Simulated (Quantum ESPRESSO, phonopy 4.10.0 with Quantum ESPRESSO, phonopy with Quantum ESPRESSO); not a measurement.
## MoS2, 1 layer: zone-centre modes from displaced atoms

Is this structure of MoS2, 1 layer stable at the zone centre?

Calculated with Quantum ESPRESSO 7.5; DFT LDA, plane waves, GBRV ultrasoft pseudopotentials (first level).

This is a report of a sequence of runs, with most program output left out.

### Step 1. The starting structure

The cell holds 3 atoms: 1 Mo and 2 S. Cell: a = 3.160 Å, b = 3.160 Å, c = 18.140 Å, α = 90.0°, β = 90.0°, γ = 120.0°. Vacuum lies along c.

### Step 2. Relaxing the cell, Quantum ESPRESSO LDA

A level has its own equilibrium cell, which is sought here; levels that aren't relaxed below take the first one's cell. Plane waves with GBRV ultrasoft potentials: the basis doesn't move with the atoms and converges with the cutoff.

The input, relax.py:

```python
import os
import numpy as np
from ase.io import read, write
from ase.calculators.espresso import Espresso, EspressoProfile
from ase.constraints import FixSymmetry
from ase.optimize import BFGS
from ase.filters import FrechetCellFilter

def calculator(label):
    return Espresso(profile=EspressoProfile(command='mpirun -n 4 pw.x -nk 4', pseudo_dir=os.path.abspath('pseudo')), directory=label,
                    pseudopotentials={'Mo': 'Mo.upf', 'S': 'S.upf'}, kpts=(9, 9, 1),
                    input_data=dict(ecutwfc=54.0, ecutrho=324.0, occupations='smearing', smearing='gaussian', degauss=0.002, conv_thr=1e-10,
                                    mixing_beta=0.7, electron_maxstep=200, tprnfor=True, tstress=True))

atoms = read('POSCAR')
atoms.set_constraint(FixSymmetry(atoms, symprec=1e-3))
atoms.calc = calculator('relax')
opt = BFGS(FrechetCellFilter(atoms, mask=[1, 1, 0, 0, 0, 1]), trajectory='relax.traj')
if not opt.run(fmax=0.002, steps=80):
    raise RuntimeError('relaxation not converged')
print('cell', atoms.cell.cellpar().round(4), 'volume per atom', round(atoms.get_volume() / len(atoms), 4))
```

The input, POSCAR:

```
Mo S 
 1.0000000000000000
     1.5800000000000001   -2.7366402759588260    0.0000000000000000
     1.5800000000000001    2.7366402759588260    0.0000000000000000
     0.0000000000000000    0.0000000000000000   18.1400000000000006
 Mo  S  
   1   2
Direct
  0.3333333333333332  0.6666666666666665  0.5000000000000000
  0.6666666666666665  0.3333333333333333  0.5865490628445424
  0.6666666666666665  0.3333333333333333  0.4134509371554576
```

Started as:

```bash
$ python relax.py
```

Wall time 2.3 min (4 MPI ranks of Arm Neoverse V1, shared host); 9.3 min of CPU time.

The steps of the relaxation:

| step | energy less that of the first step (eV) | largest force (eV/Å) | volume (Å³) |
| --- | --- | --- | --- |
| 1 | 0.0000 | 0.5879 | 156.87 |
| 2 | -0.0173 | 0.3747 | 155.96 |
| 3 | -0.0325 | 0.1109 | 153.81 |
| 4 | -0.0328 | 0.0785 | 153.76 |
| 5 | -0.0338 | 0.0091 | 153.17 |
| 6 | -0.0339 | 0.0091 | 152.90 |
| 7 | -0.0339 | 0.0014 | 152.83 |

```
cell as run  before  after  change
      a (Å)   3.160  3.119  -1.3 %
      b (Å)   3.160  3.119  -1.3 %
```

The atoms that moved most (Å, along periodic axes as changes of fractional coordinates times the final cell, across vacuum about the mean position):

| atom | dx | dy | dz | length |
| --- | --- | --- | --- | --- |
| S3 | 0.000 | 0.000 | 0.017 | 0.017 |
| S2 | 0.000 | 0.000 | -0.017 | 0.017 |

Final coordinates:

```
CELL_PARAMETERS angstrom
1.55952 -2.70116 0.00000
1.55952 2.70116 0.00000
0.00000 0.00000 18.14000
ATOMIC_POSITIONS crystal
Mo 0.33333 0.66667 0.50000
S 0.66667 0.33333 0.58563
S 0.66667 0.33333 0.41437
```

Numbers from this step:

| Item | Value |
| --- | --- |
| area per atom | 2.808 Å² |

The cutoff is raised for this step, since the stress converges more slowly than the forces and a low one would shrink the cell.

### Step 3. Forces on displaced atoms, Quantum ESPRESSO LDA (own cell)

At the zone centre all cells move alike, so single atoms of the unit cell are moved, by 0.02 Å along the few directions that symmetry leaves unlike. In this tall cell the chosen directions point almost along c, so the in-plane shifts are only some thousandths of an Å and the in-plane and shear modes carry more noise.

The input, forces.py:

```python
import os
import numpy as np
from ase.io import read, write
from ase.calculators.espresso import Espresso, EspressoProfile
from glob import glob

def calculator(label):
    return Espresso(profile=EspressoProfile(command='mpirun -n 4 pw.x -nk 4', pseudo_dir=os.path.abspath('pseudo')), directory=label,
                    pseudopotentials={'Mo': 'Mo.upf', 'S': 'S.upf'}, kpts=(9, 9, 1),
                    input_data=dict(ecutwfc=40.0, ecutrho=240.0, occupations='smearing', smearing='gaussian', degauss=0.002, conv_thr=1e-10,
                                    mixing_beta=0.7, electron_maxstep=200, tprnfor=True, tstress=False))

forces = []
for name in sorted(glob('POSCAR-*')):
    atoms = read(name, format='vasp')
    atoms.calc = calculator(name.replace('POSCAR', 'disp'))
    forces.append(atoms.get_forces())
    print(name, 'energy', round(atoms.get_potential_energy(), 6), 'eV  largest force', round(float(abs(forces[-1]).max()), 5), 'eV/A', flush=True)
np.save('forces.npy', np.array(forces))
```

The input, POSCAR:

```
Mo S 
 1.0000000000000000
     1.5595169771174744   -2.7011626396336967    0.0000000000000000
     1.5595169771174748    2.7011626396336967    0.0000000000000000
     0.0000000000000000    0.0000000000000000   18.1400000000000006
 Mo  S  
   1   2
Direct
  0.3333333333333333  0.6666666666666666  0.5000000000000000
  0.6666666666666665  0.3333333333333333  0.5856343000000001
  0.6666666666666665  0.3333333333333333  0.4143657000000000
```

The input, displace.py:

```python
import phonopy
from phonopy.interface.calculator import read_crystal_structure, write_supercells_with_displacements

cell, info = read_crystal_structure('POSCAR', interface_mode='vasp')
ph = phonopy.Phonopy(cell, supercell_matrix=[1, 1, 1], primitive_matrix='P')
ph.generate_displacements(distance=0.02)
write_supercells_with_displacements('vasp', ph.supercell, ph.supercells_with_displacements)
ph.save('phonopy_disp.yaml')
print(len(ph.supercells_with_displacements), 'displaced supercells of', len(ph.supercell), 'atoms')
```

Started as:

```bash
$ python displace.py
$ python forces.py
```

Elapsed: 80 s, on 4 MPI ranks.

The largest force components lie between 0.35 and 0.64 eV/Å. The forces are taken at 40 Ry, well under the cutoff of the relaxation, so they carry a larger basis error.

### Step 4. From forces to phonons, Quantum ESPRESSO LDA (own cell)

Forces over shifts give the constants, symmetry fills in the rest, and the drift of the forces is removed so that the acoustic modes vanish at Γ.

The input, phonons.py:

```python
import numpy as np
import phonopy

ph = phonopy.load('phonopy_disp.yaml', produce_fc=False, is_nac=False)
f = np.load('forces.npy')
ph.forces = f - f.mean(axis=1, keepdims=True)
ph.produce_force_constants()
ph.symmetrize_force_constants()
ph.run_qpoints([[0, 0, 0]])
print('THz', np.round(ph.qpoints.frequencies[0], 3))
ph.set_irreps([0, 0, 0], degeneracy_tolerance=0.05)
ph.show_irreps()
```

Started as:

```bash
$ python phonons.py
```

Numbers from this step:

- highest optical zone-centre mode (no LO-TO term): 478.2 cm⁻¹
- lowest optical zone-centre mode: 290.3 cm⁻¹

No LO-TO term; unit eigenvectors of the mass-weighted matrix. Modes at Γ, with each element's share of the kinetic energy:

| mode | frequency (cm⁻¹) | Mo % | S % |
| --- | --- | --- | --- |
| 1 | 0.0 | 60 | 40 |
| 2 | 0.0 | 60 | 40 |
| 3 | 0.0 | 60 | 40 |
| 4 | 290.3 | 0 | 100 |
| 5 | 290.3 | 0 | 100 |
| 6 | 392.8 | 40 | 60 |
| 7 | 392.8 | 40 | 60 |
| 8 | 411.9 | 0 | 100 |
| 9 | 478.2 | 40 | 60 |

Displacements in mode 5 (290.3 cm⁻¹), the largest set to 1:
```
Mo1  0.00  0.00  0.00
S2   1.00  0.18  0.00
S3  -1.00 -0.18  0.00
```

Displacements in mode 9 (478.2 cm⁻¹), the largest set to 1:
```
Mo1  0.00  0.00  0.67
S2   0.00  0.00 -1.00
S3   0.00  0.00 -1.00
```

The lowest optical mode at Γ lies at 290 cm⁻¹.

### Step 5. The level's own cell, Quantum ESPRESSO PBEsol

The potential files change with the level, under the same file names as before.

This step: DFT PBEsol, plane waves, GBRV ultrasoft pseudopotentials (Quantum ESPRESSO 7.5).

relax.py is that of step 2.

POSCAR is that of step 3.

Started as:

```bash
$ python relax.py
```

The job ended after 2.3 min (4 MPI ranks; 9 min of CPU time).

Step by step:

```
step  energy less that of the first step (eV)  largest force (eV/Å)  volume (Å³)
   1                                   0.0000                0.2302       152.83
   2                                  -0.0032                0.1342       153.24
   3                                  -0.0060                0.0467       154.16
   4                                  -0.0061                0.0480       154.28
   5                                  -0.0065                0.0200       154.76
   6                                  -0.0065                0.0046       154.78
   7                                  -0.0065                0.0002       154.77
```

```csv
cell as run,before,after,change
a (Å),3.119,3.139,+0.6 %
b (Å),3.119,3.139,+0.6 %
```

Final coordinates:

```xyz
3
Lattice="1.5694 -2.7183 0.0000 1.5694 2.7183 0.0000 0.0000 0.0000 18.1400" Properties=species:S:1:pos:R:3
Mo    1.5694    0.9061    9.0700
S     1.5694   -0.9061   10.6281
S     1.5694   -0.9061    7.5119
```

Worked out from the results:

| Item | Value |
| --- | --- |
| area per atom | 2.844 Å² |

The cutoff is raised for this step, since the stress converges more slowly than the forces and a low one would shrink the cell.

### Step 6. Forces on displaced atoms, Quantum ESPRESSO PBEsol (own cell)

In this tall cell the chosen directions point almost along c, so the in-plane shifts are only some thousandths of an Å and the in-plane and shear modes carry more noise.

forces.py is that of step 3.

The input, POSCAR:

```
Mo S 
 1.0000000000000000
     1.5693899162566136   -2.7182630718427201    0.0000000000000000
     1.5693899162566136    2.7182630718427201    0.0000000000000000
     0.0000000000000000    0.0000000000000000   18.1400000000000006
 Mo  S  
   1   2
Direct
  0.3333333333333331  0.6666666666666665  0.5000000000000000
  0.6666666666666665  0.3333333333333333  0.5858906000000000
  0.6666666666666665  0.3333333333333333  0.4141094000000000
```

displace.py is that of step 3.

Started as:

```bash
$ python displace.py
$ python forces.py
```

Run time: 73 s. Hardware: 4 MPI ranks; 4.8 min of CPU time.

The largest force components lie between 0.34 and 0.62 eV/Å. The forces are taken at 40 Ry, well under the cutoff of the relaxation, so they carry a larger basis error.

### Step 7. Force constants by phonopy, Quantum ESPRESSO PBEsol (own cell)

phonons.py is that of step 4.

Started as:

```bash
$ python phonons.py
```

Worked out from the results:

```
highest optical zone-centre mode (no LO-TO term) : 473.0 cm⁻¹
lowest optical zone-centre mode                  : 286.2 cm⁻¹
```

No LO-TO term; unit eigenvectors of the mass-weighted matrix. The modes at Γ (shares of kinetic energy by element, %):

| mode | frequency (cm⁻¹) | Mo % | S % |
| --- | --- | --- | --- |
| 1 | 0.0 | 60 | 40 |
| 2 | 0.0 | 60 | 40 |
| 3 | 0.0 | 60 | 40 |
| 4 | 286.2 | 0 | 100 |
| 5 | 286.2 | 0 | 100 |
| 6 | 386.5 | 40 | 60 |
| 7 | 386.5 | 40 | 60 |
| 8 | 406.8 | 0 | 100 |
| 9 | 473.0 | 40 | 60 |

The highest optical mode goes from 478 cm⁻¹ in the first level to 473 cm⁻¹, in a cell 1.3 % larger, which alone would push it that way.

### Step 8. Side by side: Quantum ESPRESSO LDA GBRV ultrasoft 40 (own cell) and Quantum ESPRESSO PBEsol GBRV ultrasoft 40 (own cell)

Modes are matched by rank at each shared wavevector, so modes of unlike symmetry can be paired where their order differs.

Worked out from the results:

```yaml
root_mean_square_difference: 5.27 cm⁻¹
largest_difference: 6.34 cm⁻¹
```

Mode numbers are those of the first run; the acoustic modes at Γ are left out. Frequencies side by side, by row:

```csv
q (reciprocal lattice),mode,Quantum ESPRESSO LDA GBRV ultrasoft 40 (own cell) (cm⁻¹),Quantum ESPRESSO PBEsol GBRV ultrasoft 40 (own cell) (cm⁻¹)
0 0 0,4,290.3,286.2
0 0 0,5,290.3,286.2
0 0 0,6,392.8,386.5
0 0 0,7,392.8,386.5
0 0 0,8,411.9,406.8
0 0 0,9,478.2,473
```

The largest difference on the solved modes is 6.3 cm⁻¹, 1.3 % of the first level's highest frequency, between 393 and 386 cm⁻¹ as paired by rank.

### Step 9. All levels side by side

Results and cost are set side by side.

Optical modes at the zone centre, no LO-TO term; the CPU times of displaced-cell rows hold their relaxation where they had one. Levels:

| level | volume (Å³/atom) | highest (cm⁻¹) | median (cm⁻¹) | lowest optical (cm⁻¹) | imaginary modes | CPU time (s) |
| --- | --- | --- | --- | --- | --- | --- |
| Quantum ESPRESSO LDA GBRV ultrasoft 40 (own cell) | 50.94 | 478.2 | 392.8 | 290.3 | 0 | 874.1 |
| Quantum ESPRESSO PBEsol GBRV ultrasoft 40 (own cell) | 51.59 | 473 | 386.5 | 286.2 | 0 | 826.8 |

The highest mode spans 473.0 to 478.2 cm⁻¹ over the rows.

### Step 10. Summary of results

| Item | Value |
| --- | --- |
| space group after relaxation | P-6m2 |
| highest and lowest optical mode, Quantum ESPRESSO LDA GBRV ultrasoft 40 (own cell) | 478 and 290 cm⁻¹ |
| highest and lowest optical mode, Quantum ESPRESSO PBEsol GBRV ultrasoft 40 (own cell) | 473 and 286 cm⁻¹ |
| highest optical zone-centre mode (no LO-TO term) (first level) | 478.2 cm⁻¹ |

What this shows: With Quantum ESPRESSO LDA the optical modes of MoS2 at the zone centre run from 290 to 478 cm⁻¹, so it is stable at Γ. Each in its own relaxed cell, Quantum ESPRESSO PBEsol GBRV ultrasoft 40 misses Quantum ESPRESSO LDA GBRV ultrasoft 40 by 1.1 % of its highest frequency (root mean square). Where modes are paired by rank, a crossing of modes can hide larger changes than these shares show. No row of the table has an imaginary mode at the zone centre; other wavevectors were not solved. These are harmonic frequencies at zero temperature: anharmonic shifts and linewidths and thermal expansion are left out. The sheet is repeated along c with vacuum between and no cut of the Coulomb interaction. The cell holds a single layer. Volumes include the vacuum, so their changes are changes of area.

[Host names and launcher messages were left out of these logs when they were recorded.]

[Logs are printed without paths, hosts, clocks, repeated set-up lines and the standing remarks that a program may print on its own settings, such as how far it seeks lower states.]

[Hosts, paths, dates, database ids (printed as entryN), source tags and the programs' standing remarks are cut or masked in the printed files.]
